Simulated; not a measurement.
# S on Ag(111): change of the work function, part 2 of 4

How does S on the fcc site change the work function of Ag(111) as the layer fills?

Plane-wave DFT, PBE, built-in PAW.

So far, work function, upper face (eV): step 2 (the clean slab) 4.47.

### Step 3. The covered slab, k-mesh 4×4×1, coverage 0.111 ML

System of this step: Ag36S (S/Ag(111)). The cell holds 37 atoms: 36 Ag and 1 S. Its edges and angles: a = 8.676 Å, b = 8.676 Å, c = 27.121 Å, α = 90.0°, β = 90.0°, γ = 60.0°. Vacuum lies along c.

The clean slab as it ended is repeated in the plane and the adsorbate is set on one face; the cell's size fixes the coverage, and the k-mesh shrinks with it to keep the sampling density about even. Adsorbate and upper layers relax, since the dipole depends on the height.

input.yaml

```yaml
crystal:
  lattice:
    - [8.6762002052, 1.0e-10, 0.0]
    - [4.3381001025, 7.5138097861, 0.0]
    - [0.0, 0.0, 27.1214984683]
  atoms:
    - { symbol: Ag, position: [0.0, 0.0, 0.3318400718] }
    - { symbol: Ag, position: [0.1111111111, 0.1111111111, 0.4189061535] }
    - { symbol: Ag, position: [0.2222222222, 0.2222222222, 0.506979474] }
    - { symbol: Ag, position: [0.0, 0.0, 0.5958830511] }
    - { symbol: Ag, position: [0.0, 0.3333333333, 0.3318400718] }
    - { symbol: Ag, position: [0.1111111111, 0.4444444444, 0.4189061535] }
    - { symbol: Ag, position: [0.2222222222, 0.5555555556, 0.506979474] }
    - { symbol: Ag, position: [0.0, 0.3333333333, 0.5958830511] }
    - { symbol: Ag, position: [0.0, 0.6666666667, 0.3318400718] }
    - { symbol: Ag, position: [0.1111111111, 0.7777777778, 0.4189061535] }
    - { symbol: Ag, position: [0.2222222222, 0.8888888889, 0.506979474] }
    - { symbol: Ag, position: [0.0, 0.6666666667, 0.5958830511] }
    - { symbol: Ag, position: [0.3333333333, 0.0, 0.3318400718] }
    - { symbol: Ag, position: [0.4444444444, 0.1111111111, 0.4189061535] }
    - { symbol: Ag, position: [0.5555555556, 0.2222222222, 0.506979474] }
    - { symbol: Ag, position: [0.3333333333, 0.0, 0.5958830511] }
    - { symbol: Ag, position: [0.3333333333, 0.3333333333, 0.3318400718] }
    - { symbol: Ag, position: [0.4444444444, 0.4444444444, 0.4189061535] }
    - { symbol: Ag, position: [0.5555555556, 0.5555555556, 0.506979474] }
    - { symbol: Ag, position: [0.3333333333, 0.3333333333, 0.5958830511] }
    - { symbol: Ag, position: [0.3333333333, 0.6666666667, 0.3318400718] }
    - { symbol: Ag, position: [0.4444444444, 0.7777777778, 0.4189061535] }
    - { symbol: Ag, position: [0.5555555556, 0.8888888889, 0.506979474] }
    - { symbol: Ag, position: [0.3333333333, 0.6666666667, 0.5958830511] }
    - { symbol: Ag, position: [0.6666666667, 0.0, 0.3318400718] }
    - { symbol: Ag, position: [0.7777777778, 0.1111111111, 0.4189061535] }
    - { symbol: Ag, position: [0.8888888889, 0.2222222222, 0.506979474] }
    - { symbol: Ag, position: [0.6666666667, 0.0, 0.5958830511] }
    - { symbol: Ag, position: [0.6666666667, 0.3333333333, 0.3318400718] }
    - { symbol: Ag, position: [0.7777777778, 0.4444444444, 0.4189061535] }
    - { symbol: Ag, position: [0.8888888889, 0.5555555556, 0.506979474] }
    - { symbol: Ag, position: [0.6666666667, 0.3333333333, 0.5958830511] }
    - { symbol: Ag, position: [0.6666666667, 0.6666666667, 0.3318400718] }
    - { symbol: Ag, position: [0.7777777778, 0.7777777778, 0.4189061535] }
    - { symbol: Ag, position: [0.8888888889, 0.8888888889, 0.506979474] }
    - { symbol: Ag, position: [0.6666666667, 0.6666666667, 0.5958830511] }
    - { symbol: S, position: [0.1111111111, 0.1111111111, 0.6681599282] }
kpoints:
  mp_grid: { grid: [4, 4, 1] }
hamiltonian:
  xc: pbe
scf:
  occupations: { method: fermi_dirac, width: 0.1 }
  convergence: { dr2_threshold: 1.0e-08 }
efield:
  axis: 3
  dipole_correction: true
  ramp_position: 0.97
  ramp_width: 0.06
relax:
  f_tol: 0.02
  max_steps: 60
  constraints:
    - { sites: [0, 1, 4, 5, 8, 9, 12, 13, 16, 17, 20, 21, 24, 25, 28, 29, 32, 33] }
output:
  write_potential: true
  write_density: true
  volumetric_format: npy
```

Started as:

```sh
dft run input.yaml --threads 4 --pin off --max-ram 16384MiB --backend cpu --events-out ev --progress --plain --runs-dir out
```

Numbers of over 12 decimals in the logs are rounded to 6 here.

What it wrote:

```text
[...]
Crystal: 37 atoms, lattice volume = 1768.086 Å³
Basis set: ecut = 420 eV, 34645 PW (Γ), exchange–correlation on 120×120×384 points (8 copies of the dense FFT grid, shifted against one another)
Bands: 414, of which v1, the nominal top of the filled ones, is band 345 counted from 1 (344 counted from 0)
Symmetry: 6 space group operations
[...]
k-points: 4 of 16 (time reversal used)
[...]
SCF iter   1: F=—  HF=-274156.192247 eV  |F-HF|=—  |Δ(HF+E_count)|=         —  Δρ=1.37e-3  dr2=1.23e-1  ethr=1.77e-3  p=-0.246 e·Å  D=-2.52e-2 V/Å  ΔV_dip=0.68 eV  dr2_dipole=8.64e-4  V_vac-E_F(+/−)=5.08/4.39 eV  ⟨swp⟩=6.2  Hψ=6409  notcnv=0  defer=176
[...]
SCF iter   9: F=-274156.232910 eV  HF=-274156.232910 eV  |F-HF|=2.58e-8  |Δ(HF+E_count)|=   7.24e-8  Δρ=4.76e-7  dr2=4.30e-9  ethr=1.45e-12  p=-0.271 e·Å  D=-2.77e-2 V/Å  ΔV_dip=0.75 eV  dr2_dipole=4.73e-10  V_vac-E_F(+/−)=5.21/4.46 eV  ⟨swp⟩=9.0  Hψ=9779  notcnv=0
SCF 1 converged in 9 iterations: F = -274156.232910 eV  dr2 = 4.30e-9
[...]
relax step   1: F+E_penalty+E_count = -274156.23290961 eV  Δ(F+E_penalty+E_count) = +0.000e0 eV  max|allowed force component| = 1.163e0 eV/Å  Δτ_max = 0.0000 Å  (9 SCF iters, accepted)
[...]
SCF iter   9: F=-274156.396087 eV  HF=-274156.396087 eV  |F-HF|=7.86e-9  |Δ(HF+E_count)|=   3.38e-8  Δρ=2.55e-7  dr2=1.52e-9  ethr=1.45e-12  p=-0.225 e·Å  D=-2.30e-2 V/Å  ΔV_dip=0.62 eV  dr2_dipole=1.53e-11  V_vac-E_F(+/−)=5.09/4.46 eV  ⟨swp⟩=8.0  Hψ=9586  notcnv=0
SCF 2 converged in 9 iterations: F = -274156.396087 eV  dr2 = 1.52e-9
[...]
relax step   2: F+E_penalty+E_count = -274156.39608711 eV  Δ(F+E_penalty+E_count) = -1.632e-1 eV  max|allowed force component| = 3.189e-1 eV/Å  Δτ_max = 0.1722 Å  (9 SCF iters, accepted)
SCF iter   1: F=—  HF=-274156.406511 eV  |F-HF|=—  |Δ(HF+E_count)|=         —  Δρ=4.51e-4  dr2=9.86e-3  ethr=7.21e-6  p=-0.225 e·Å  D=-2.30e-2 V/Å  ΔV_dip=0.62 eV  dr2_dipole=2.95e-3  V_vac-E_F(+/−)=5.08/4.46 eV  ⟨swp⟩=6.0  Hψ=4516  notcnv=0  defer=113
[...]
SCF iter   7: F=-274156.407175 eV  HF=-274156.407175 eV  |F-HF|=5.22e-8  |Δ(HF+E_count)|=   1.57e-7  Δρ=7.73e-7  dr2=9.42e-9  ethr=1.45e-12  p=-0.213 e·Å  D=-2.18e-2 V/Å  ΔV_dip=0.59 eV  dr2_dipole=4.65e-10  V_vac-E_F(+/−)=5.05/4.46 eV  ⟨swp⟩=7.0  Hψ=11064  notcnv=0
SCF 3 converged in 7 iterations: F = -274156.407175 eV  dr2 = 9.42e-9
relax step   3: F+E_penalty+E_count = -274156.40717482 eV  Δ(F+E_penalty+E_count) = -1.109e-2 eV  max|allowed force component| = 1.096e-1 eV/Å  Δτ_max = 0.0274 Å  (7 SCF iters, accepted)
SCF iter   1: F=—  HF=-274156.407150 eV  |F-HF|=—  |Δ(HF+E_count)|=         —  Δρ=2.49e-4  dr2=1.52e-3  ethr=3.35e-6  p=-0.213 e·Å  D=-2.18e-2 V/Å  ΔV_dip=0.59 eV  dr2_dipole=1.86e-4  V_vac-E_F(+/−)=5.05/4.46 eV  ⟨swp⟩=5.0  Hψ=3698  notcnv=0  defer=187
[...]
SCF iter   7: F=-274156.408484 eV  HF=-274156.408484 eV  |F-HF|=1.76e-8  |Δ(HF+E_count)|=   6.02e-8  Δρ=2.97e-7  dr2=1.98e-9  ethr=1.45e-12  p=-0.218 e·Å  D=-2.23e-2 V/Å  ΔV_dip=0.60 eV  dr2_dipole=1.96e-11  V_vac-E_F(+/−)=5.07/4.46 eV  ⟨swp⟩=8.0  Hψ=9633  notcnv=0
SCF 4 converged in 7 iterations: F = -274156.408484 eV  dr2 = 1.98e-9
[...]
relax step   4: F+E_penalty+E_count = -274156.40848379 eV  Δ(F+E_penalty+E_count) = -1.309e-3 eV  max|allowed force component| = 7.369e-3 eV/Å  Δτ_max = 0.0171 Å  (7 SCF iters, accepted)
NSCF: frozen V_eff on 4 k-points
[...]
WARN: The output density's exchange-correlation potential varies sharply where the density is thin. Do not read a vacuum level from v_tot or v_xc, or from such a field of the output density. On a cell that repeats whose density bears no net charge and no dipole along the vacuum's axis use v_es (v_loc + v_h of the components); under efield.dipole_correction with no amplitude use v_es + v_field, which holds any externa [...]
SCF converged after 7 iterations
Free energy (F): -274156.408484 eV
[...]
Internal energy: -274156.036737 eV  (E = F + TS)
E sigma→0 (E₀):  -274156.222610 eV
Entropy (-TS):   -0.371747 eV (-10.047 meV/atom)
Fermi energy:    3.054073 eV
Dipole field:    D = -0.022266 V/Å  (p = -0.217560 e·Å, saw-weighted, corrected)
Work function:   Φ+ = 5.0665 eV   Φ− = 4.4626 eV
[...]
--- Forces (eV/Å), atoms counted from 1 ---
  atom   1  Ag     0.03171409     0.01831014    -0.14680246
  atom   2  Ag     0.00000000     0.00000000     0.14909228
  atom   3  Ag     0.00149929     0.00086562     0.00016662
  atom   4  Ag     0.00638152     0.00368437    -0.00120601
  atom   5  Ag     0.00000000    -0.03662027    -0.14680246
  atom   6  Ag     0.02414024     0.02530636     0.12750761
  atom   7  Ag     0.00142829    -0.00082462    -0.00069396
  atom   8  Ag     0.00000000    -0.00736874    -0.00120601
  atom   9  Ag     0.00147181    -0.00084975    -0.13737505
  atom  10  Ag    -0.00984583    -0.03355924     0.12750761
  atom  11  Ag     0.00000000    -0.00173123     0.00016662
  atom  12  Ag    -0.00057052     0.00032939     0.00064371
  atom  13  Ag    -0.03171409     0.01831014    -0.14680246
  atom  14  Ag     0.03398607     0.00825288     0.12750761
  atom  15  Ag    -0.00000000     0.00164925    -0.00069396
  atom  16  Ag    -0.00638152     0.00368437    -0.00120601
  atom  17  Ag    -0.00675603    -0.00390060    -0.14478083
  atom  18  Ag     0.00000000     0.00000000     0.14711996
  atom  19  Ag    -0.00142829    -0.00082462    -0.00069396
  atom  20  Ag    -0.00399098    -0.00230419    -0.00013492
  atom  21  Ag    -0.00000000     0.00780120    -0.14478083
  atom  22  Ag     0.00984583    -0.03355924     0.12750761
  atom  23  Ag     0.00014471    -0.00008355     0.00087435
  atom  24  Ag    -0.00000000     0.00460838    -0.00013492
  atom  25  Ag    -0.00000000     0.00169950    -0.13737505
  atom  26  Ag    -0.03398607     0.00825288     0.12750761
  atom  27  Ag    -0.00149929     0.00086562     0.00016662
  atom  28  Ag     0.00000000    -0.00065877     0.00064371
  atom  29  Ag     0.00675603    -0.00390060    -0.14478083
  atom  30  Ag    -0.02414024     0.02530636     0.12750761
  atom  31  Ag    -0.00000000     0.00016710     0.00087435
  atom  32  Ag     0.00399098    -0.00230419    -0.00013492
  atom  33  Ag    -0.00147181    -0.00084975    -0.13737505
  atom  34  Ag     0.00000000     0.00000000     0.23361394
  atom  35  Ag    -0.00014471    -0.00008355     0.00087435
  atom  36  Ag     0.00057052     0.00032939     0.00064371
  atom  37  S     -0.00000000     0.00000000    -0.00694288
  max |Σ_I F_I| component: 3.34e-6 eV/Å
--- Band table (eV) ---
  k-point 0: bands = [... 341 lower, 1.7227, 1.9496, 2.2743, 2.6420, 2.6420, 2.6594, 3.1879, 3.1879, ... 65 higher]
  k-point 1: bands = [... 341 lower, 2.0623, 2.1667, 2.4190, 2.6176, 2.7099, 3.1373, 3.6599, 3.6607, ... 65 higher]
  k-point 2: bands = [... 341 lower, 2.8228, 2.8682, 2.8703, 3.1175, 3.2239, 3.3088, 3.5196, 3.6332, ... 65 higher]
  k-point 3: bands = [... 341 lower, 2.8040, 2.9360, 3.0077, 3.0892, 3.4641, 3.5147, 3.5368, 3.6628, ... 65 higher]
--- Relaxed structure (4 steps of the walk, 4 accepted, 0 SCFs on fresh bases) ---
  F+E_penalty+E_count = -274156.40848379 eV   max|allowed force component| = 7.369e-3 eV/Å
  atoms:
[...]
- { symbol: Ag, position: [0.111111, 0.111111, 0.418906] }
    - { symbol: Ag, position: [0.221737, 0.221737, 0.507643] }
    - { symbol: Ag, position: [-0.00519042, -0.00519042, 0.598158] }
    - { symbol: Ag, position: [1.1111084274872951e-11, 0.333333, 0.3318400718] }
    - { symbol: Ag, position: [0.111111, 0.444444, 0.418906] }
    - { symbol: Ag, position: [0.221549, 0.555892, 0.506908] }
    - { symbol: Ag, position: [-0.00519042, 0.343714, 0.598158] }
    - { symbol: Ag, position: [-2.2222224060897133e-11, 0.666667, 0.3318400718] }
    - { symbol: Ag, position: [0.111111, 0.777778, 0.418906] }
    - { symbol: Ag, position: [0.221737, 0.889858, 0.507643] }
    - { symbol: Ag, position: [-0.00030935, 0.666821, 0.594577] }
    - { symbol: Ag, position: [0.333333, 1.1111113280699722e-11, 0.3318400718] }
    - { symbol: Ag, position: [0.444444, 0.111111, 0.418906] }
    - { symbol: Ag, position: [0.555892, 0.221549, 0.506908] }
    - { symbol: Ag, position: [0.343714, -0.00519042, 0.598158] }
    - { symbol: Ag, position: [0.333333, 0.333333, 0.3318400718] }
    - { symbol: Ag, position: [0.444444, 0.444444, 0.418906] }
    - { symbol: Ag, position: [0.555892, 0.555892, 0.506908] }
    - { symbol: Ag, position: [0.334503, 0.334503, 0.595329] }
    - { symbol: Ag, position: [0.333333, 0.666667, 0.3318400718] }
    - { symbol: Ag, position: [0.444444, 0.777778, 0.418906] }
    - { symbol: Ag, position: [0.552387, 0.890473, 0.507226] }
    - { symbol: Ag, position: [0.334503, 0.664328, 0.595329] }
    - { symbol: Ag, position: [0.666667, -2.2222204306928902e-11, 0.3318400718] }
    - { symbol: Ag, position: [0.777778, 0.111111, 0.418906] }
    - { symbol: Ag, position: [0.889858, 0.221737, 0.507643] }
    - { symbol: Ag, position: [0.666821, -0.00030935, 0.594577] }
    - { symbol: Ag, position: [0.666667, 0.333333, 0.3318400718] }
    - { symbol: Ag, position: [0.777778, 0.444444, 0.418906] }
    - { symbol: Ag, position: [0.890473, 0.552387, 0.507226] }
    - { symbol: Ag, position: [0.664328, 0.334503, 0.595329] }
    - { symbol: Ag, position: [0.666667, 0.666667, 0.3318400718] }
    - { symbol: Ag, position: [0.777778, 0.777778, 0.418906] }
    - { symbol: Ag, position: [0.890473, 0.890473, 0.507226] }
    - { symbol: Ag, position: [0.666821, 0.666821, 0.594577] }
    - { symbol: S, position: [0.111111, 0.111111, 0.661431] }
```

Run time: 11 min. Hardware: 4 threads of Arm Neoverse V1, shared host; peak memory 12 GiB.

Relaxation path:

| step | energy less that of the first step (eV) | largest force component (eV/Å) |
| --- | --- | --- |
| 1 | 0.0000 | 1.1628 |
| 2 | -0.1632 | 0.3189 |
| 3 | -0.1743 | 0.1096 |
| 4 | -0.1756 | 0.0074 |

Forces are held to the 6 operations that the run works with; a distortion that breaks them can't arise in this run.

The atoms that moved most (Å):

| atom | dx | dy | dz | length |
| --- | --- | --- | --- | --- |
| S37 | 0.000 | 0.000 | -0.182 | 0.182 |
| Ag8 | 0.000 | 0.078 | 0.062 | 0.099 |
| Ag4 | -0.068 | -0.039 | 0.062 | 0.099 |
| Ag16 | 0.068 | -0.039 | 0.062 | 0.099 |
| Ag12 | -0.002 | 0.001 | -0.035 | 0.036 |
| Ag36 | 0.002 | 0.001 | -0.035 | 0.036 |
| Ag28 | 0.000 | -0.002 | -0.035 | 0.036 |
| Ag23 | -0.021 | 0.012 | 0.007 | 0.025 |

The relaxed structure:

```
Ag S
1.0
     8.67620    0.00000    0.00000
     4.33810    7.51381    0.00000
     0.00000    0.00000   27.12150
Ag S
36 1
Direct
  0.00000 0.00000 0.33184
  0.11111 0.11111 0.41891
  0.22174 0.22174 0.50764
  0.99481 0.99481 0.59816
  0.00000 0.33333 0.33184
  0.11111 0.44444 0.41891
  0.22155 0.55589 0.50691
  0.99481 0.34371 0.59816
  0.00000 0.66667 0.33184
  0.11111 0.77778 0.41891
  0.22174 0.88986 0.50764
  0.99969 0.66682 0.59458
  0.33333 0.00000 0.33184
  0.44444 0.11111 0.41891
  0.55589 0.22155 0.50691
  0.34371 0.99481 0.59816
  0.33333 0.33333 0.33184
  0.44444 0.44444 0.41891
  0.55589 0.55589 0.50691
  0.33450 0.33450 0.59533
  0.33333 0.66667 0.33184
  0.44444 0.77778 0.41891
  0.55239 0.89047 0.50723
  0.33450 0.66433 0.59533
  0.66667 0.00000 0.33184
  0.77778 0.11111 0.41891
  0.88986 0.22174 0.50764
  0.66682 0.99969 0.59458
  0.66667 0.33333 0.33184
  0.77778 0.44444 0.41891
  0.89047 0.55239 0.50723
  0.66433 0.33450 0.59533
  0.66667 0.66667 0.33184
  0.77778 0.77778 0.41891
  0.89047 0.89047 0.50723
  0.66682 0.66682 0.59458
  0.11111 0.11111 0.66143
```

This step gave:

```
energy at zero smearing        : -274156.2226 eV
work function, upper face      : 5.066 eV
work function, lower face      : 4.463 eV
dipole along the normal        : -0.2176 e·Å
step between the vacuum levels : 0.6039 eV
```

Running mean over 2.361 Å of the planar mean; the ramp of the sawtooth is left out. Table of electron's electrostatic potential energy less the Fermi level by z:

| z (Å) | electron's electrostatic potential energy less the Fermi level (eV) |
| --- | --- |
| 3.5 | 4.46 |
| 4.0 | 4.46 |
| 4.5 | 4.46 |
| 5.0 | 4.46 |
| 5.5 | 4.44 |
| 6.0 | 4.39 |
| 6.5 | 4.21 |
| 7.0 | 3.50 |
| 7.5 | 1.23 |
| 8.0 | -2.22 |
| 8.5 | -4.90 |
| 9.0 | -5.81 |
| 9.5 | -5.96 |
| 10.0 | -6.00 |
| 10.5 | -6.02 |
| 11.0 | -6.03 |
| 11.5 | -6.00 |
| 12.0 | -5.87 |
| 12.5 | -5.77 |
| 13.0 | -5.82 |
| 13.5 | -5.95 |
| 14.0 | -5.94 |
| 14.5 | -5.77 |
| 15.0 | -5.67 |
| 15.5 | -5.75 |
| 16.0 | -5.87 |
| 16.5 | -5.59 |
| 17.0 | -3.75 |
| 17.5 | -0.488 |
| 18.0 | 2.39 |
| 18.5 | 3.69 |
| 19.0 | 4.31 |
| 19.5 | 4.77 |
| 20.0 | 4.99 |
| 20.5 | 5.05 |
| 21.0 | 5.06 |
| 21.5 | 5.07 |
| 22.0 | 5.07 |
| 22.5 | 5.07 |
| 23.0 | 5.07 |
| 23.5 | 5.07 |
| 24.0 | 5.07 |

The relaxation took 4 steps and lowered the energy by 0.18 eV; the largest force on the free atoms ends at 0.0074 eV/Å.

The covered face has 5.07 eV, +0.60 eV against the clean one; the bare back face has moved by +0.01 eV, a measure of how thin the slab is.

(Part 2 of 4 ends here.)

[Logs are printed without paths, hosts, clocks, repeated set-up lines and the standing remarks that a program may print on its own settings, such as how far it seeks lower states.]

[Hosts, paths, dates, database ids (printed as entryN), source tags and the programs' standing remarks are cut or masked in the printed files.]

[Maps of the electrostatic potential energy from the program leave out the sawtooth potential of an applied field or a dipole correction, so their vacuum need not be flat; planar profiles and work functions include it.]
